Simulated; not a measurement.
# Simulated STM of Pd(531)

Wanted: filled- and empty-state images of Pd(531).

Program: an electronic-structure code. Level of theory: plane-wave DFT, PBEsol, built-in PAW, in the first sound run; inputs show where later runs differ. Results are calculated unless marked as measured.

This is a report of a sequence of runs, with most program output left out.

### 1. The structure

The cell holds 11 atoms: 11 Pd. Its edges and angles: a = 4.764 Å, b = 4.764 Å, c = 23.575 Å, α = 90.0°, β = 90.0°, γ = 99.6°. Vacuum lies along c.

Structure file:

```cif
data_structure
_symmetry_space_group_name_H-M 'P 1'
_symmetry_Int_Tables_number 1
_cell_length_a 4.7643
_cell_length_b 4.7643
_cell_length_c 23.5753
_cell_angle_alpha 90.000
_cell_angle_beta 90.000
_cell_angle_gamma 99.594
_cell_volume 527.63
loop_
_atom_site_label
_atom_site_type_symbol
_atom_site_fract_x
_atom_site_fract_y
_atom_site_fract_z
_atom_site_occupancy
Pd1 Pd 0.77143 0.62857 0.36055 1
Pd2 Pd 0.02857 0.17143 0.38844 1
Pd3 Pd 0.28571 0.71429 0.41633 1
Pd4 Pd 0.54286 0.25714 0.44422 1
Pd5 Pd 0.80000 0.80000 0.47211 1
Pd6 Pd 0.05714 0.34286 0.50000 1
Pd7 Pd 0.31429 0.88571 0.52789 1
Pd8 Pd 0.57143 0.42857 0.55578 1
Pd9 Pd 0.82857 0.97143 0.58367 1
Pd10 Pd 0.08571 0.51429 0.61156 1
Pd11 Pd 0.34286 0.05714 0.63945 1
```

### 2. Relaxing the slab

The structure is relaxed first, because levels and dipoles at a surface follow the positions of the outer atoms.

File input.yaml:

```yaml
crystal:
  lattice:
    - [4.76425755, 0.0, 0.0]
    - [-0.79404292, 4.6976213, 0.0]
    - [0.0, 0.0, 23.5753001018]
  atoms:
    - { symbol: Pd, position: [0.77142857, 0.62857143, 0.360546842] }
    - { symbol: Pd, position: [0.02857143, 0.17142857, 0.3884374736] }
    - { symbol: Pd, position: [0.28571429, 0.71428571, 0.4163281052] }
    - { symbol: Pd, position: [0.54285714, 0.25714286, 0.4442187368] }
    - { symbol: Pd, position: [0.8, 0.8, 0.4721093684] }
    - { symbol: Pd, position: [0.05714286, 0.34285714, 0.5] }
    - { symbol: Pd, position: [0.31428571, 0.88571429, 0.5278906316] }
    - { symbol: Pd, position: [0.57142857, 0.42857143, 0.5557812632] }
    - { symbol: Pd, position: [0.82857143, 0.97142857, 0.5836718948] }
    - { symbol: Pd, position: [0.08571429, 0.51428571, 0.6115625264] }
    - { symbol: Pd, position: [0.34285714, 0.05714286, 0.639453158] }
kpoints:
  mp_grid: { grid: [6, 6, 1] }
hamiltonian:
  xc: pbesol
scf:
  occupations: { method: fermi_dirac, width: 0.1 }
  convergence: { dr2_threshold: 1.0e-08 }
efield:
  axis: 3
  dipole_correction: true
  ramp_position: 0.97
  ramp_width: 0.06
relax:
  f_tol: 0.015
  max_steps: 90
  constraints: [{ sites: [0, 1, 2] }]
output:
  write_potential: true
  write_density: true
  volumetric_format: npy
```

Command:

```
$ dft run input.yaml --threads 4 --pin off --max-ram 6144MiB --backend cpu --events-out ev --progress --plain --runs-dir out
```

Wall time 2.8 min (4 threads of Arm Neoverse V2, shared host); peak memory 1.8 GiB.

Relaxation path:

```csv
step,energy less that of the first step (eV),largest force component (eV/Å)
1,0.0000,0.8934
2,-0.1219,0.3637
3,-0.1370,0.0406
4,-0.1373,0.0168
5,-0.1378,0.0062
```

The atoms that moved most (Å):

```csv
atom,dx,dy,dz,length
Pd11,-0.075,-0.012,-0.222,0.234
Pd10,-0.042,0.006,-0.126,0.133
Pd4,-0.006,-0.020,-0.107,0.109
Pd7,-0.024,0.022,-0.090,0.096
Pd9,-0.065,0.001,-0.026,0.070
Pd8,-0.034,0.040,-0.035,0.063
Pd6,-0.030,-0.016,-0.051,0.062
Pd5,-0.023,-0.022,-0.045,0.055
```

Numbers from this step:

- energy at zero smearing: -75967.3284 eV
- work function, upper face: 4.841 eV
- work function, lower face: 4.761 eV
- dipole along the normal: -0.009846 e·Å
- step between the vacuum levels: 0.07961 eV

The relaxation took 5 steps and lowered the energy by 0.14 eV; the largest force on the free atoms ends at 0.0062 eV/Å.

The work function of the upper face is 4.84 eV.

### 3. Band densities for the images

This step: plane-wave DFT, PBEsol, built-in PAW; Tersoff-Hamann images.

In the Tersoff-Hamann model the current follows the density of the states between the Fermi level and the bias, at the tip's place. That density is a faint tail, so the mesh is dense, empty bands are added and converged tightly, and narrow windows give the spectrum.

File input.yaml:

```yaml
crystal:
  lattice:
    - [4.76425755, 0.0, 0.0]
    - [-0.79404292, 4.6976213, 0.0]
    - [0.0, 0.0, 23.5753001018]
  atoms:
    - { symbol: Pd, position: [0.77142857, 0.62857143, 0.360546842] }
    - { symbol: Pd, position: [0.02857143, 0.17142857, 0.3884374736] }
    - { symbol: Pd, position: [0.28571429, 0.71428571, 0.4163281052] }
    - { symbol: Pd, position: [0.5409076212, 0.2528259008, 0.4396676819] }
    - { symbol: Pd, position: [0.794373814, 0.7953506652, 0.4702015457] }
    - { symbol: Pd, position: [0.0502765994, 0.3394280831, 0.4978167494] }
    - { symbol: Pd, position: [0.3100735284, 0.8903486227, 0.5240756813] }
    - { symbol: Pd, position: [0.5656827656, 0.4370803138, 0.5542886039] }
    - { symbol: Pd, position: [0.8149276914, 0.9716692218, 0.5825515307] }
    - { symbol: Pd, position: [0.0770406723, 0.51559821, 0.606226233] }
    - { symbol: Pd, position: [0.3265881088, 0.0545609663, 0.6300550089] }
kpoints:
  mp_grid: { grid: [14, 14, 1] }
hamiltonian:
  xc: pbesol
scf:
  occupations: { method: fermi_dirac, width: 0.05 }
  convergence: { dr2_threshold: 1.0e-09 }
  n_extra_bands: 23
efield:
  axis: 3
  dipole_correction: true
  ramp_position: 0.97
  ramp_width: 0.06
output:
  band_densities:
    - { e_range: [-0.3, 0] }
    - { e_range: [-1.0, 0] }
    - { e_range: [-2.0, 0] }
    - { e_range: [0, 0.3] }
    - { e_range: [0, 1.0] }
    - { e_range: [0, 2.0] }
    - { e_range: [-2.0, -1.8] }
    - { e_range: [-1.8, -1.6] }
    - { e_range: [-1.6, -1.4] }
    - { e_range: [-1.4, -1.2] }
    - { e_range: [-1.2, -1.0] }
    - { e_range: [-1.0, -0.8] }
    - { e_range: [-0.8, -0.6] }
    - { e_range: [-0.6, -0.4] }
    - { e_range: [-0.4, -0.2] }
    - { e_range: [-0.2, 0.0] }
    - { e_range: [0.0, 0.2] }
    - { e_range: [0.2, 0.4] }
    - { e_range: [0.4, 0.6] }
    - { e_range: [0.6, 0.8] }
    - { e_range: [0.8, 1.0] }
    - { e_range: [1.0, 1.2] }
    - { e_range: [1.2, 1.4] }
    - { e_range: [1.4, 1.6] }
    - { e_range: [1.6, 1.8] }
    - { e_range: [1.8, 2.0] }
  band_residual_tolerance: 0.0001
  dos: { projected: true, e_range: [-5, 4] }
  write_potential: true
  write_density: true
  volumetric_format: npy
```

Elapsed: 5.1 min, on 4 threads; peak memory 6 GiB; 20 min of CPU time.

Numbers from this step:

| Quantity | Value |
| --- | --- |
| energy at zero smearing | -75967.3057 eV |
| work function, upper face | 4.850 eV |
| work function, lower face | 4.772 eV |
| dipole along the normal | -0.009637 e·Å |
| decay constant at -0.3 V | 1.291 Å⁻¹ |
| decay constant at -1 V | 1.296 Å⁻¹ |
| decay constant at -2 V | 1.318 Å⁻¹ |
| decay constant at +0.3 V | 1.113 Å⁻¹ |
| decay constant at +1 V | 1.112 Å⁻¹ |
| decay constant at +2 V | 1.020 Å⁻¹ |
| step between the vacuum levels | 0.07792 eV |

Tip height over the top atom over a1 and a2. Constant current at the density 2.533e-05 e/Å^3, sample bias +0.3 V.

Ten even steps from '_' (3.23 Å) to '@' (3.73 Å):
```
++**##%%@@@@%%%%##++==--::::--==
++**####%%%%####**==--::::::::--
==++**######**++==--::......::--
====++******++==--::..______..::
--====++++++==--::..________..::
----========----::..________..::
::--========----::..________..::
----==========----::....__....::
--====++++++++====--::........::
--==++++********++==--::::::::::
==++****########**++==----::::--
==++**##%%%%%%%%##**++==--------
++**##%%@@@@@@%%%%##**==------==
++##%%@@@@@@@@@@%%##**====----==
++##%%@@@@@@@@@@%%##++==------==
++##%%@@@@@@@@%%##**++==------==
```
Columns: a1 from 0 to 0.938; rows upwards: a2 from 0 to 0.938.

Tip height over the top atom over a1 and a2. Constant current at the density 1.685e-04 e/Å^3, sample bias +2 V.

Ten even steps from '_' (3.25 Å) to '@' (3.71 Å):
```
**##%%@@@@@@@@%%##**==--::::--==
++**##%%%%%%%%##**++--::::::--==
++**##########**++--::......::--
==++****##****++==::..____..::--
==++++****++++==--..________..--
--==++++++++==--::..________..::
--====++++====--::..________..::
--====++++====--::....____....::
--==++++++++++==--::::......::--
==++++********++++==--::::::::--
==++**########****++==--::::----
++**####%%%%%%####**++==------==
++**##%%@@@@@@%%##**++==------==
**##%%@@@@@@@@@@%%##++==----====
**##%%@@@@@@@@@@%%##++==----==++
**##%%@@@@@@@@%%##**++==------++
```
Columns: a1 from 0 to 0.938; rows upwards: a2 from 0 to 0.938.

Tip height over the top atom over a1 and a2. Constant current at the density 1.202e-05 e/Å^3, sample bias -0.3 V.

Ten even steps from '0' (3.08 Å) to '9' (3.80 Å):
```
5678998876432124
5678887764321123
4567776643210123
4566665432100123
4555554321000123
4555544321000123
4555544321001123
4555554432111233
4555665543222233
4566676655432233
4567788776533233
5678888876543234
5678999987643234
5789999987643234
5789999987643234
5789999886532224
```
Columns: a1 from 0 to 0.938; rows upwards: a2 from 0 to 0.938.

Tip height over the top atom over a1 and a2. Constant current at the density 4.453e-05 e/Å^3, sample bias -2 V.

Ten even steps from '0' (3.21 Å) to '9' (3.72 Å):
```
6789999876533234
5788998875432234
5678887764321124
5667776543210123
4566665432100123
4556654321000023
4555554321000123
4455554321000123
4555555432111123
4556666543221223
4567777654332233
5677888765433234
5678898876543334
5788999987543334
6789999987643334
6789999987543334
```
Columns: a1 from 0 to 0.938; rows upwards: a2 from 0 to 0.938.

Density over a1 and a2. Constant height 3.5 Å over the top atom, sample bias -0.3 V.

Ten even steps from '0' (0.47 × 1e-5 e/Å³) to '9' (2.84 × 1e-5 e/Å³):
```
2456777643210011
2345665432100001
2344444321000001
2233332210000001
1223222100000001
1222221100000001
1222221100000001
2222222110000011
2223333221100011
2233444332110011
2334555543211111
2345677654321111
2457888865321111
2467999875321111
3468999864321111
3467898754211011
```
Columns: a1 from 0 to 0.938; rows upwards: a2 from 0 to 0.938.

Table of local density of states 4 A over the top atom by energy, zero at the Fermi level; values in e/(Å³ eV):

```csv
energy (eV),mean over the cell,over Pd (atom 11)
-1.90,1.6e-6,2.1e-6
-1.70,2.3e-6,3.6e-6
-1.50,3.2e-6,5.3e-6
-1.30,5.1e-6,7.7e-6
-1.10,5.6e-6,7.6e-6
-0.90,8.4e-6,1.2e-5
-0.70,7.4e-6,1.1e-5
-0.50,6.8e-6,1.1e-5
-0.30,7.2e-6,1.2e-5
-0.10,1.2e-5,2.6e-5
0.10,2.0e-5,3.2e-5
0.30,3.7e-5,5.5e-5
0.50,2.3e-5,3.5e-5
0.70,2.0e-5,3.3e-5
0.90,2.0e-5,3.2e-5
1.10,1.5e-5,2.3e-5
1.30,1.8e-5,2.3e-5
1.50,1.6e-5,2.0e-5
1.70,2.0e-5,2.9e-5
1.90,1.1e-4,1.5e-4
```

States from -0.3 to 0 eV. Table of planar mean of the window's density by height over the top atom:

```csv
height over the top atom (Å),planar mean of the window's density (e/Å³)
1.50,0.00206
1.75,0.00109
2.00,5.7e-4
2.25,3.0e-4
2.50,1.6e-4
2.75,8.3e-5
3.00,4.4e-5
3.25,2.3e-5
3.50,1.2e-5
3.75,6.3e-6
4.00,3.3e-6
4.25,1.7e-6
4.50,9.1e-7
4.75,4.8e-7
5.00,2.5e-7
5.25,1.3e-7
5.50,6.9e-8
5.75,3.6e-8
6.00,1.9e-8
6.25,1.0e-8
6.50,5.4e-9
6.75,2.9e-9
7.00,1.5e-9
```

Projected DOS per atom over height of the atomic layer and energy from the Fermi level. Layers: Pd Pd Pd Pd Pd Pd Pd Pd Pd Pd Pd from below.

Values in states/eV, 22 rows by 11 columns, each cell a mean:
```
0.01 0.01 0.01 0.02 0.02 0.02 0.02 0.02 0.01 0.01 0.01
0.01 0.02 0.02 0.02 0.02 0.02 0.02 0.02 0.02 0.02 0.01
0.02 0.02 0.02 0.02 0.02 0.02 0.02 0.02 0.02 0.02 0.02
0.02 0.03 0.03 0.03 0.03 0.03 0.03 0.03 0.03 0.03 0.02
0.03 0.03 0.04 0.04 0.04 0.03 0.04 0.04 0.04 0.03 0.03
0.04 0.04 0.04 0.04 0.04 0.04 0.04 0.04 0.04 0.04 0.04
0.05 0.05 0.05 0.05 0.05 0.04 0.05 0.05 0.05 0.05 0.05
0.07 0.08 0.08 0.07 0.06 0.07 0.06 0.07 0.08 0.08 0.07
0.16 0.15 0.14 0.11 0.11 0.12 0.11 0.11 0.15 0.17 0.17
1.50 1.60 1.67 1.66 1.70 1.74 1.75 1.65 1.60 1.58 1.60
2.99 2.78 2.16 2.32 2.23 2.38 2.01 2.24 2.14 2.60 2.53
3.27 2.38 1.55 2.23 1.49 1.45 1.59 2.30 1.72 2.38 3.05
2.76 2.11 2.08 1.51 1.79 1.72 1.82 1.59 2.23 2.12 2.30
2.43 2.32 1.82 1.16 1.44 1.54 1.45 1.20 1.90 2.37 2.14
3.47 2.22 1.68 1.83 1.37 1.40 1.43 1.76 1.70 2.26 2.76
2.32 2.30 2.22 2.08 1.94 1.97 1.67 2.18 2.19 2.20 2.32
1.80 2.11 2.30 1.99 2.07 2.14 1.98 1.82 2.17 1.90 2.15
1.42 2.18 1.98 2.18 1.55 1.56 1.54 2.08 1.98 2.12 2.05
0.75 1.39 1.61 1.71 1.44 1.22 1.36 1.74 1.60 1.49 1.18
0.51 1.07 1.84 1.74 1.85 1.71 1.84 1.73 1.77 1.21 0.73
0.44 0.83 1.56 1.74 2.50 2.72 2.65 1.84 1.49 0.95 0.63
0.28 0.60 1.25 1.55 2.22 2.16 2.49 1.59 1.20 0.68 0.48
```
Columns: height of the atomic layer (Å) from 8.5 to 14.9 (not evenly spaced); rows upwards: energy from the Fermi level (eV) from -4.97 to 3.92.

Band density in the cb plane at fractional x = 0.050, with atoms of Pd within 0.2 Å of it.

Ten steps, logarithmic in the rise over the least value, from '0' (0.00 Å⁻³) to '9' (0.57 Å⁻³), each cell a mean:
```
00000000001112332111111111232111110000000000
00000000001111111112211221111111110000000000
00000000001111012211211221112111110000000000
00000000001221123321111111135532210000000000
00000000001121123210111100368865310000000000
00000000001111112211344311489987421000000000
00000000000111111103687741489997421000000000
00000000000112332114799962268875310000000000
00000000001235775215899862135543210000000000
00000000001357997415899851012211100000000000
00000000002469998513567631111111100000000000
00000000001357898510223211222111110000000000
00000000001235675310100001232112110000000000
```
Columns run along c (16.0 Å, from fractional 0.16 to 0.84 of the cell), rows up along b (4.8 Å). Atoms in or near the plane, at fractional coordinates: Pd at (0.39, 0.17), Pd at (0.50, 0.34), Pd at (0.61, 0.52).

Band density in the cb plane at fractional x = 0.050, with atoms of Pd within 0.2 Å of it.

Values in Å⁻³, 7 rows by 16 columns, each cell a mean:
```
0.0 0.0 0.0 0.0 0.0 0.0 0.0 0.0 0.0 0.0 0.0 0.0 0.0 0.0 0.0 0.0
0.0 0.0 0.0 0.0 0.0 0.0 0.0 0.0 0.0 0.0 0.0 0.0 0.0 0.0 0.0 0.0
0.0 0.0 0.0 0.0 0.0 0.0 0.0 0.0 0.0 0.1 0.7 0.2 0.0 0.0 0.0 0.0
0.0 0.0 0.0 0.0 0.0 0.0 0.0 0.3 0.3 0.1 1.2 0.4 0.0 0.0 0.0 0.0
0.0 0.0 0.0 0.0 0.1 0.4 0.1 0.7 0.8 0.0 0.3 0.1 0.0 0.0 0.0 0.0
0.0 0.0 0.0 0.0 0.3 1.3 0.2 0.3 0.3 0.0 0.0 0.0 0.0 0.0 0.0 0.0
0.0 0.0 0.0 0.0 0.1 0.6 0.1 0.0 0.0 0.0 0.0 0.0 0.0 0.0 0.0 0.0
```
Columns run along c (16.0 Å, from fractional 0.16 to 0.84 of the cell), rows up along b (4.8 Å). Atoms in or near the plane, at fractional coordinates: Pd at (0.39, 0.17), Pd at (0.50, 0.34), Pd at (0.61, 0.52).

Band density in the cb plane at fractional x = 0.050, with atoms of Pd within 0.2 Å of it.

Ten steps, logarithmic in the rise over the least value, from '0' (0.0 Å⁻³) to '9' (2.7 Å⁻³), each cell a mean:
```
00000000001123332112221222232222210000000000
00000000001122211122222222221122110000000000
00000000001222222222222222112222110000000000
00000000001222223322111111234543210000000000
00000000001222223321112111467875310000000000
00000000001222222222234322589986310000000000
00000000001122221113577632589996420000000000
00000000001223443224799752468875310000000000
00000000001246775324799852245553210000000000
00000000001358998533688752122322110000000000
00000000001368999632466532122222110000000000
00000000001358998521233212232222210000000000
00000000001246765311111112333222210000000000
```
Columns run along c (16.0 Å, from fractional 0.16 to 0.84 of the cell), rows up along b (4.8 Å). Atoms in or near the plane, at fractional coordinates: Pd at (0.39, 0.17), Pd at (0.50, 0.34), Pd at (0.61, 0.52).

By hand: a state at energy E under a flat barrier decays with κ = 0.512 √(barrier in eV) Å⁻¹. For the window at +0.3 V the mean barrier is 4.85 − (+0.15) = 4.70 eV, so κ = 1.11 Å⁻¹ for states at the zone centre; the fit gives 1.11 Å⁻¹. The two agree.

Over the biases and setpoints the corrugation runs from 0.46 to 0.73 Å.

(Continued in part 2 of 2.)

[Logs are printed without paths, hosts, clocks, repeated set-up lines and the standing remarks that a program may print on its own settings, such as how far it seeks lower states.]

[Hosts, paths, dates, database ids (printed as entryN), source tags and the programs' standing remarks are cut or masked in the printed files.]
